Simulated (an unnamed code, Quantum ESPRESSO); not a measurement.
Entries from a set of simulations; values are calculated unless marked as measured.

### Mode couplings of AlRh in the L11 ordering in a second program

Symmetry: R-3m, No. 166, trigonal system. The conventional cell has a = 2.839 Å, b = 2.839 Å, c = 11.853 Å, α = 90.00°, β = 90.00°, γ = 120.00°. Al has 6 Rh at 2.57 Å and 6 Al at 2.84 Å nearest. Nearest to Rh lie 6 Al at 2.57 Å and 6 Rh at 2.84 Å. Farther neighbours are not listed.

```
Al Rh
1.0
     3.61961    1.61196    1.61196
     1.61196    3.61961    1.61196
     1.61196    1.61196    3.61961
Al Rh
1 1
Direct
  0.00000 0.00000 0.00000
  0.50000 0.50000 0.50000
```

```yaml
method: DFT PBEsol, scalar-relativistic, plane waves, PAW (and 1 further level or step)
program: the unnamed code and Quantum ESPRESSO 7.5
settings_of_one_run: cutoff 420 eV, 6×6×6 k-mesh, cold occupations, smearing width 0.2 eV, 12×12×12 scattering mesh, electron occupations off, 2×2×2 q-mesh
notes: The structure was built from a prototype and need not be the compound’s stable phase. The resistivity is not converged: the component that moves most changes by 26 % between the two finest meshes at 300 K. The structure is a hand-built model. In the run quoted no mode is imaginary at the wavevectors of the 2×2×2 mesh; wavevectors off that mesh are interpolated. Only scattering by harmonic phonons counts; impurities, grain boundaries and thermal expansion are left out. The structure was built by hand as an ordered model, and its stability against other phases was not tested.
run: PBEsol, q 2×2×2, k 6×6×6, scattering 12×12×12 (cold smearing of 0.2 eV)
coupling_constant_lambda: 0.539
log_mean_phonon_energy_omega_log: 17.8 meV
states_at_the_fermi_level: 0.664 states/eV/spin/cell
resistivity_at_300_k_principal_values: 8.66, 16.4, 16.4 μΩ cm
drude_plasma_energy: 6.91 eV
resistivity_times_mean_free_path: 7.16 × 10⁻¹⁶ Ω m²
change_between_its_two_finest_scattering_meshes: λ 2 %, resistivity at 300 K 26 %
time_of_that_run: 58 s
coupling_lambda_by_gaussian_sums_at_0p2_ev_quantum_espresso_gbrv_cutoff_612_ev_q_2x2x2_k_8x8x8: 0.652
coupling_lambda_by_gaussian_sums_at_0p2_ev_quantum_espresso_gbrv_cutoff_476_ev_q_2x2x2_k_8x8x8: 0.668
```

On the last rung that gave a resistivity at the base settings (q 2×2×2, k 6×6×6, scattering 12×12×12), AlRh in the L11 ordering has λ = 0.54 and a phonon-limited resistivity of 13.8 μΩ cm at 300 K. Under gradient-corrected functionals ph.x can misplace modes where the density is low; no frozen-phonon run checks these frequencies.

Measured cost of this study's runs, whether or not they are used above (PBEsol, AlRh, 2 atoms), on shared hosts:

| program | run | k-mesh | cutoff | q-mesh | dense mesh | hardware | runs | wall time |
| --- | --- | --- | --- | --- | --- | --- | --- | --- |
| unnamed code | SCF | 9×9×9 | 420 eV | – | – | 4 threads of Arm Neoverse V1 | 1 | 0.9 s |
| unnamed code | cell relaxation | 9×9×9 | 420 eV | – | – | 4 threads of Arm Neoverse V1 | 1 | 4.2 s |
| unnamed code | cell relaxation | 12×12×12 | 420 eV | – | – | 4 threads of Arm Neoverse V1 | 2 | 4.6 to 7.5 s each |
| unnamed code | DFPT phonons and electron-phonon coupling | 6×6×6 | 420 eV | 2×2×2 | 12×12×12 | 4 threads of Arm Neoverse V1 | 1 | 58 s |

Each time is that of one step. Some steps read the files of earlier runs, which need not all be listed here.

[Logs are printed without paths, hosts, clocks, repeated set-up lines and the standing remarks that a program may print on its own settings, such as how far it seeks lower states.]

[Hosts, paths, dates, database ids (printed as entryN), source tags and the programs' standing remarks are cut or masked in the printed files.]
